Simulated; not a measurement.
# Br on Pt(111): change of the work function, part 2 of 3

Wanted: Δφ(θ) for Br/Pt(111), starting from the fcc site.

Plane-wave DFT, PBE, built-in PAW.

So far, work function, upper face (eV): step 2 (the clean slab) 5.70.

## 3. Adsorbate added, k-mesh 6×6×1, coverage 0.25 ML

System of this step: Br/Pt(111). The cell holds 17 atoms: 16 Pt and 1 Br. Its edges and angles: a = 5.544 Å, b = 5.544 Å, c = 27.001 Å, α = 90.0°, β = 90.0°, γ = 60.0°. Vacuum lies along c.

The clean slab as it ended is repeated in the plane and the adsorbate is set on one face; the cell's size fixes the coverage, and the k-mesh shrinks with it to keep the sampling density about even. Adsorbate and upper layers relax, since the dipole depends on the height.

File input.yaml:

```yaml
crystal:
  lattice:
    - [5.5437171645, 1.0e-10, 0.0]
    - [2.7718585822, 4.8009998959, 0.0]
    - [0.0, 0.0, 27.0011193175]
  atoms:
    - { symbol: Pt, position: [0.0, 0.0, 0.3333195152] }
    - { symbol: Pt, position: [0.1666666667, 0.1666666667, 0.4171387461] }
    - { symbol: Pt, position: [0.3333333333, 0.3333333333, 0.5025707419] }
    - { symbol: Pt, position: [0.0, 0.0, 0.5890679313] }
    - { symbol: Pt, position: [0.0, 0.5, 0.3333195152] }
    - { symbol: Pt, position: [0.1666666667, 0.6666666667, 0.4171387461] }
    - { symbol: Pt, position: [0.3333333333, 0.8333333333, 0.5025707419] }
    - { symbol: Pt, position: [0.0, 0.5, 0.5890679313] }
    - { symbol: Pt, position: [0.5, 0.0, 0.3333195152] }
    - { symbol: Pt, position: [0.6666666667, 0.1666666667, 0.4171387461] }
    - { symbol: Pt, position: [0.8333333333, 0.3333333333, 0.5025707419] }
    - { symbol: Pt, position: [0.5, 0.0, 0.5890679313] }
    - { symbol: Pt, position: [0.5, 0.5, 0.3333195152] }
    - { symbol: Pt, position: [0.6666666667, 0.6666666667, 0.4171387461] }
    - { symbol: Pt, position: [0.8333333333, 0.8333333333, 0.5025707419] }
    - { symbol: Pt, position: [0.5, 0.5, 0.5890679313] }
    - { symbol: Br, position: [0.1666666667, 0.1666666667, 0.6666804848] }
kpoints:
  mp_grid: { grid: [6, 6, 1] }
hamiltonian:
  xc: pbe
scf:
  occupations: { method: fermi_dirac, width: 0.1 }
  convergence: { dr2_threshold: 1.0e-08 }
efield:
  axis: 3
  dipole_correction: true
  ramp_position: 0.97
  ramp_width: 0.06
relax:
  f_tol: 0.02
  max_steps: 60
  constraints: [{ sites: [0, 1, 4, 5, 8, 9, 12, 13] }]
output:
  dos: { projected: true, e_range: [-8, 4] }
  write_potential: true
  write_density: true
  volumetric_format: npy
  elf: true
```

Command:

```console
$ dft run input.yaml --threads 4 --pin off --max-ram 6144MiB --backend cpu --events-out ev --progress --plain --runs-dir out
```

Numbers of over 12 decimals in the logs are rounded to 6 here.

Log:

```text
[...]
Crystal: 17 atoms, lattice volume = 718.645 Å³
Basis set: ecut = 420 eV, 14083 PW (Γ), exchange–correlation on 80×80×384 points (8 copies of the dense FFT grid, shifted against one another)
Bands: 177, of which v1, the nominal top of the filled ones, is band 148 counted from 1 (147 counted from 0)
Symmetry: 6 space group operations
[...]
k-points: 7 of 36 (time reversal used)
[...]
SCF iter   1: F=—  HF=-203148.112256 eV  |F-HF|=—  |Δ(HF+E_count)|=         —  Δρ=7.33e-3  dr2=6.02e0  ethr=1.77e-3  p=0.051 e·Å  D=1.28e-2 V/Å  ΔV_dip=-0.35 eV  dr2_dipole=2.30e0  V_vac-E_F(+/−)=4.85/5.19 eV  ⟨swp⟩=7.1  Hψ=5245  notcnv=0  defer=47
[...]
SCF iter  12: F=-203148.056171 eV  HF=-203148.056171 eV  |F-HF|=1.40e-8  |Δ(HF+E_count)|=   1.25e-7  Δρ=5.71e-7  dr2=5.71e-9  ethr=3.39e-12  p=0.099 e·Å  D=2.48e-2 V/Å  ΔV_dip=-0.67 eV  dr2_dipole=1.86e-10  V_vac-E_F(+/−)=5.03/5.70 eV  ⟨swp⟩=16.6  Hψ=10106  notcnv=0
SCF 1 converged in 12 iterations: F = -203148.056171 eV  dr2 = 5.71e-9
[...]
relax step   1: F+E_penalty+E_count = -203148.05617117 eV  Δ(F+E_penalty+E_count) = +0.000e0 eV  max|allowed force component| = 7.581e-1 eV/Å  Δτ_max = 0.0000 Å  (12 SCF iters, accepted)
[...]
SCF iter  12: F=-203148.104293 eV  HF=-203148.104293 eV  |F-HF|=1.98e-9  |Δ(HF+E_count)|=   1.04e-8  Δρ=5.16e-7  dr2=7.62e-9  ethr=3.39e-12  p=0.093 e·Å  D=2.33e-2 V/Å  ΔV_dip=-0.63 eV  dr2_dipole=1.06e-10  V_vac-E_F(+/−)=5.07/5.70 eV  ⟨swp⟩=14.9  Hψ=9004  notcnv=0
SCF 2 converged in 12 iterations: F = -203148.104293 eV  dr2 = 7.62e-9
relax step   2: F+E_penalty+E_count = -203148.10429280 eV  Δ(F+E_penalty+E_count) = -4.812e-2 eV  max|allowed force component| = 6.245e-1 eV/Å  Δτ_max = 0.1277 Å  (12 SCF iters, accepted)
SCF iter   1: F=—  HF=-203148.139176 eV  |F-HF|=—  |Δ(HF+E_count)|=         —  Δρ=1.87e-3  dr2=2.94e-2  ethr=8.95e-5  p=0.093 e·Å  D=2.33e-2 V/Å  ΔV_dip=-0.63 eV  dr2_dipole=2.59e-3  V_vac-E_F(+/−)=5.07/5.70 eV  ⟨swp⟩=3.0  Hψ=2577  notcnv=0  defer=91
[...]
SCF iter  11: F=-203148.137537 eV  HF=-203148.137537 eV  |F-HF|=7.01e-9  |Δ(HF+E_count)|=   1.79e-8  Δρ=4.49e-7  dr2=2.69e-9  ethr=3.39e-12  p=0.097 e·Å  D=2.44e-2 V/Å  ΔV_dip=-0.66 eV  dr2_dipole=2.75e-11  V_vac-E_F(+/−)=5.04/5.70 eV  ⟨swp⟩=14.1  Hψ=8894  notcnv=0
SCF 3 converged in 11 iterations: F = -203148.137537 eV  dr2 = 2.69e-9
[...]
relax step   3: F+E_penalty+E_count = -203148.13753682 eV  Δ(F+E_penalty+E_count) = -3.324e-2 eV  max|allowed force component| = 2.876e-2 eV/Å  Δτ_max = 0.0306 Å  (11 SCF iters, accepted)
SCF iter   1: F=—  HF=-203148.136552 eV  |F-HF|=—  |Δ(HF+E_count)|=         —  Δρ=1.22e-4  dr2=8.26e-4  ethr=4.66e-7  p=0.097 e·Å  D=2.44e-2 V/Å  ΔV_dip=-0.66 eV  dr2_dipole=3.49e-4  V_vac-E_F(+/−)=5.04/5.70 eV  ⟨swp⟩=3.0  Hψ=2431  notcnv=0
[...]
SCF iter   8: F=-203148.137612 eV  HF=-203148.137612 eV  |F-HF|=2.58e-8  |Δ(HF+E_count)|=   7.17e-8  Δρ=5.45e-7  dr2=6.22e-9  ethr=3.39e-12  p=0.098 e·Å  D=2.47e-2 V/Å  ΔV_dip=-0.67 eV  dr2_dipole=2.24e-10  V_vac-E_F(+/−)=5.03/5.70 eV  ⟨swp⟩=12.1  Hψ=9039  notcnv=0
SCF 4 converged in 8 iterations: F = -203148.137612 eV  dr2 = 6.22e-9
relax step   4: F+E_penalty+E_count = -203148.13761174 eV  Δ(F+E_penalty+E_count) = -7.492e-5 eV  max|allowed force component| = 8.947e-3 eV/Å  Δτ_max = 0.0038 Å  (8 SCF iters, accepted)
NSCF: frozen V_eff on 7 k-points
[...]
WARN: The output density's exchange-correlation potential varies sharply where the density is thin. Do not read a vacuum level from v_tot or v_xc, or from such a field of the output density. On a cell that repeats whose density bears no net charge and no dipole along the vacuum's axis use v_es (v_loc + v_h of the components); under efield.dipole_correction with no amplitude use v_es + v_field, which holds any externa [...]
SCF converged after 8 iterations
Free energy (F): -203148.137612 eV
[...]
Internal energy: -203147.214916 eV  (E = F + TS)
E sigma→0 (E₀):  -203147.676264 eV
Entropy (-TS):   -0.922696 eV (-54.276 meV/atom)
Fermi energy:    4.646416 eV
Dipole field:    D = 0.024726 V/Å  (p = 0.098201 e·Å, saw-weighted, corrected)
Work function:   Φ+ = 5.0319 eV   Φ− = 5.6996 eV
[...]
--- Forces (eV/Å), atoms counted from 1 ---
  atom   1  Pt     0.00864238     0.00498968    -0.45350457
  atom   2  Pt    -0.00000000    -0.00000000     0.45023302
  atom   3  Pt    -0.00107687    -0.00062173    -0.00142061
  atom   4  Pt    -0.00027220    -0.00015716     0.00397829
  atom   5  Pt     0.00000000    -0.00997937    -0.45350457
  atom   6  Pt    -0.08834851     0.05100803     0.53799063
  atom   7  Pt    -0.00000000     0.00124346    -0.00142061
  atom   8  Pt    -0.00000000     0.00031431     0.00397829
  atom   9  Pt    -0.00864238     0.00498968    -0.45350457
  atom  10  Pt     0.00000000    -0.10201607     0.53799063
  atom  11  Pt     0.00107687    -0.00062173    -0.00142061
  atom  12  Pt     0.00027220    -0.00015716     0.00397829
  atom  13  Pt     0.00000000     0.00000000    -0.70505666
  atom  14  Pt     0.08834851     0.05100803     0.53799063
  atom  15  Pt    -0.00000000    -0.00000000     0.00192698
  atom  16  Pt    -0.00000000    -0.00000000     0.00072327
  atom  17  Br     0.00000000     0.00000000    -0.00894728
  max |Σ_I F_I| component: 1.06e-5 eV/Å
--- Band table (eV; the first three rows and the last of 7) ---
  k-point 0: bands = [... 144 lower, 4.9379, 4.9671, 5.1166, 5.1479, 5.1479, 5.2432, 5.2563, 5.2563, ... 25 higher]
  k-point 1: bands = [... 144 lower, 4.6563, 4.7161, 4.7564, 4.7685, 4.8547, 4.9664, 4.9676, 4.9919, ... 25 higher]
  k-point 2: bands = [... 144 lower, 4.3512, 4.4729, 4.5962, 4.6125, 4.6720, 4.7210, 4.8904, 4.9565, ... 25 higher]
  k-point 6: bands = [... 144 lower, 4.2151, 4.2424, 4.2501, 4.3046, 4.3326, 4.3356, 4.3849, 4.4577, ... 25 higher]
--- Relaxed structure (4 steps of the walk, 4 accepted, 0 SCFs on fresh bases) ---
  F+E_penalty+E_count = -203148.13761174 eV   max|allowed force component| = 8.947e-3 eV/Å
  atoms:
    - { symbol: Pt, position: [-1.7959490104491825e-17, -1.7959490104491818e-17, 0.3333195152] }
    - { symbol: Pt, position: [0.166667, 0.166667, 0.4171387461] }
    - { symbol: Pt, position: [0.332815, 0.332815, 0.501834] }
    - { symbol: Pt, position: [-0.00274767, -0.00274767, 0.590310] }
    - { symbol: Pt, position: [8.326672684688674e-17, 0.500000, 0.3333195152] }
    - { symbol: Pt, position: [0.166667, 0.666667, 0.4171387461] }
    - { symbol: Pt, position: [0.332815, 0.834370, 0.501834] }
    - { symbol: Pt, position: [-0.00274767, 0.505495, 0.590310] }
    - { symbol: Pt, position: [0.5, -1.7959490104895715e-17, 0.3333195152] }
    - { symbol: Pt, position: [0.666667, 0.166667, 0.4171387461] }
    - { symbol: Pt, position: [0.834370, 0.332815, 0.501834] }
    - { symbol: Pt, position: [0.505495, -0.00274767, 0.590310] }
    - { symbol: Pt, position: [0.5, 0.500000, 0.3333195152] }
    - { symbol: Pt, position: [0.666667, 0.666667, 0.4171387461] }
    - { symbol: Pt, position: [0.833333, 0.833333, 0.506245] }
    - { symbol: Pt, position: [0.5, 0.500000, 0.586608] }
    - { symbol: Br, position: [0.166667, 0.166667, 0.667866] }
```

It took 1.8 min on 4 threads of Arm Neoverse V2, shared host; peak memory 3 GiB; 7.1 min of CPU time.

This run has no spin polarisation although its electron count is odd.

The steps of the relaxation:

```csv
step,energy less that of the first step (eV),largest force component (eV/Å)
1,0.0000,0.7581
2,-0.0481,0.6245
3,-0.0814,0.0288
4,-0.0814,0.0089
```

Forces are held to the 6 operations that the run works with; a distortion that breaks them can't arise in this run.

The atoms that moved most (Å):

```csv
atom,dx,dy,dz,length
Pt15,0.000,0.000,0.099,0.099
Pt16,0.000,0.000,-0.066,0.066
Pt4,-0.023,-0.013,0.034,0.043
Pt12,0.023,-0.013,0.034,0.043
Pt8,0.000,0.026,0.034,0.043
Br17,0.000,0.000,0.032,0.032
Pt11,0.004,-0.002,-0.020,0.021
Pt3,-0.004,-0.002,-0.020,0.021
```

The relaxed structure:

```xyz
17
Lattice="5.5437 0.0000 0.0000 2.7719 4.8010 0.0000 0.0000 0.0000 27.0011" Properties=species:S:1:pos:R:3
Pt    0.0000    0.0000    9.0000
Pt    1.3859    0.8002   11.2632
Pt    2.7675    1.5978   13.5501
Pt   -0.0228   -0.0132   15.9390
Pt    1.3859    2.4005    9.0000
Pt    2.7719    3.2007   11.2632
Pt    4.1578    4.0058   13.5501
Pt    1.3859    2.4269   15.9390
Pt    2.7719    0.0000    9.0000
Pt    4.1578    0.8002   11.2632
Pt    5.5480    1.5978   13.5501
Pt    2.7947   -0.0132   15.9390
Pt    4.1578    2.4005    9.0000
Pt    5.5437    3.2007   11.2632
Pt    6.9296    4.0008   13.6692
Pt    4.1578    2.4005   15.8391
Br    1.3859    0.8002   18.0331
```

This step gave:

| Property | Result |
| --- | --- |
| energy at zero smearing | -203147.6763 eV |
| work function, upper face | 5.032 eV |
| work function, lower face | 5.700 eV |
| dipole along the normal | 0.09820 e·Å |
| step between the vacuum levels | -0.6676 eV |

Running mean over 2.263 Å of the planar mean; the ramp of the sawtooth is left out. The electron's electrostatic potential energy less the Fermi level by z:

```csv
z (Å),electron's electrostatic potential energy less the Fermi level (eV)
4,5.70
5,5.70
6,5.64
7,4.62
8,-4.96
9,-11.6
10,-12.0
11,-12.2
12,-11.7
13,-11.8
14,-11.8
15,-11.3
16,-11.7
17,-6.23
18,0.922
19,2.78
20,4.84
21,5.02
22,5.03
23,5.03
```

The density of states has structure finer than the step of the table below, so its rows give means over 0.25 eV, whole bins alone (the curve runs from -8 to 1.98 eV). Peaks (eV: height): -3.760: 45.0, -3.220: 52.8, -3.160: 44.7, -3.010: 41.7, -2.260: 55.6, -1.830: 51.4, -0.570: 42.1.

Density of states against energy, zero at the Fermi level; means over each step:

energy (eV), density of states (states/eV a cell) and a bar:
```
    -7.75        2.1 
    -7.50        2.6 #
    -7.25        2.7 #
    -7.00        9.3 #######
    -6.75        5.5 ###
    -6.50       14.4 ############
    -6.25       16.0 #############
    -6.00       20.9 ##################
    -5.75       25.6 ######################
    -5.50       20.6 #################
    -5.25       16.7 ##############
    -5.00       18.5 ###############
    -4.75       14.7 ############
    -4.50       26.8 #######################
    -4.25       22.6 ###################
    -4.00       25.1 ######################
    -3.75       28.9 #########################
    -3.50       26.7 #######################
    -3.25       34.1 ##############################
    -3.00       32.5 ############################
    -2.75       20.9 ##################
    -2.50       20.0 #################
    -2.25       26.9 #######################
    -2.00       24.0 #####################
    -1.75       25.2 ######################
    -1.50       20.3 #################
    -1.25       25.3 ######################
    -1.00       27.5 ########################
    -0.75       19.9 #################
    -0.50       27.5 ########################
    -0.25       31.6 ############################
     0.00       31.0 ###########################
     0.25       16.9 ##############
     0.50       10.9 ########
     0.75        6.0 ####
     1.00        6.1 ####
     1.25        3.3 #
     1.50        4.8 ###
     1.75        5.5 ###
```

Projected DOS per atom over height of the atomic layer and energy from the Fermi level. Layers: Pt4 Pt4 Pt4 Pt4 Br from below.

Ten even steps from '0' (0.05 states/eV) to '9' (2.39 states/eV), each cell a mean:
```
00000
00000
11010
32331
78863
75551
75471
74471
64562
64462
84553
98782
66763
45759
44555
34453
46531
36642
14421
12110
00000
00000
```
Columns: height of the atomic layer (Å) from 9 to 18.0; rows upwards: energy from the Fermi level (eV) from -7.96 to 1.95.

Electrostatic potential energy in the ca plane at fractional y = 0.167, with atoms of Pt and Br within 0.2 Å of it. With pseudopotentials it is smooth inside the atoms' cores, unlike the true potential.

Ten even steps from '0' (-61 eV) to '9' (10 eV), each cell a mean:
```
46899988999755789865689999999999999999999999
56899888999755789865689999999999999999999999
78898645799877899987789999999999999999999999
89986200489988999998999999999999999999999999
99984000279999999999999999999999999999999999
99985000279999999999999999999999999999999999
88997423689888899988899999999999999999999999
57899877899766789876689999999999999999999999
46899989998754689865579999999999999999999999
67899877899766789876789988899999999999999999
88997422689888899988898742479999999999999999
99985000279999999999998400058999999999999999
99984000279999999999998300048999999999999999
89986200489988999998898610169999999999999999
77898655799877899987789876789999999999999999
```
Columns run along c (16.0 Å, from fractional 0.33 to 0.93 of the cell; values clipped at the 3rd and 97th percentile), rows up along a (5.5 Å). Atoms in or near the plane, at fractional coordinates: Pt at (0.42, 0.17), Pt at (0.42, 0.67), Br at (0.67, 0.17).

ELF in the ca plane at fractional y = 0.167, with atoms of Pt and Br within 0.2 Å of it. It is the smooth field of the valence electrons, not physical close to the nuclei.

Ten even steps from '0' (0.00) to '9' (0.88), each cell a mean:
```
44322233222444322334432368875310000000000000
44322233222344322334432124443100000000000000
33222444322333322233332100110000000000000000
22224677532222221223332100000000000000000000
22224777632222211123322100000000000000000000
22224777532222211123322100000000000000000000
32223566432233222233332100000000000000000000
43322333222344322334432112222100000000000000
54322232222454322344432246764210000000000000
43322333322344322234322589987420000000000000
32223566432233221223224887998520000000000000
22224777532222211122226731499631000000000000
22224777632222211122226710299631000000000000
22224677532222221222225864798631000000000000
33222444322333322233323799997520000000000000
```
Columns run along c (16.0 Å, from fractional 0.33 to 0.93 of the cell), rows up along a (5.5 Å). Atoms in or near the plane, at fractional coordinates: Pt at (0.42, 0.17), Pt at (0.42, 0.67), Br at (0.67, 0.17).

Valence density in the ca plane at fractional y = 0.167, with atoms of Pt and Br within 0.2 Å of it. It is the smooth field of the valence electrons, not physical close to the nuclei.

Ten steps, logarithmic in the rise over the least value, from '0' (0 e/Å³) to '9' (11 e/Å³), each cell a mean:
```
65422333223466432356542222210000000000000000
65322333223466432356542111100000000000000000
44323566433344422344432100000000000000000000
33235898642233222233321000000000000000000000
22236999742222211222221000000000000000000000
32236899742222221223221000000000000000000000
43334677532333322234331100000000000000000000
55323344323455432345542100000000000000000000
65422233223466532356542222110000000000000000
54323444323455432345532333321000000000000000
43334687532344322233333445542100000000000000
22236899742232221222223444443100000000000000
22236999742222211122223442453100000000000000
33235898642233221223323454542100000000000000
54323565433344322344433344431000000000000000
```
Columns run along c (16.0 Å, from fractional 0.33 to 0.93 of the cell), rows up along a (5.5 Å). Atoms in or near the plane, at fractional coordinates: Pt at (0.42, 0.17), Pt at (0.42, 0.67), Br at (0.67, 0.17).

The relaxation took 4 steps and lowered the energy by 0.081 eV; the largest force on the free atoms ends at 0.0089 eV/Å.

By hand: a sheet of dipoles makes a step −p/(ε₀A) in the electron's potential. With e/ε₀ = 180.95 V·Å, p = 0.09820 e·Å and A = 26.62 Å², that is −180.95 × (0.09820) / 26.62 = -0.668 eV, and the two vacuum levels of the run differ by -0.668 eV.

The covered face has 5.03 eV, -0.67 eV against the clean one; the bare back face has moved by +0.03 eV, a measure of how thin the slab is.

(Continued in part 3 of 3.)

[Logs are printed without paths, hosts, clocks, repeated set-up lines and the standing remarks that a program may print on its own settings, such as how far it seeks lower states.]

[Hosts, paths, dates, database ids (printed as entryN), source tags and the programs' standing remarks are cut or masked in the printed files.]

[Maps of the electrostatic potential energy from the program leave out the sawtooth potential of an applied field or a dipole correction, so their vacuum need not be flat; planar profiles and work functions include it.]

[The density of states shown here was stored with 400 of the rows of the run's finer table, so its peaks can read low, often by over a quarter, or be missed, and its means over a window can be off by a tenth or more.]
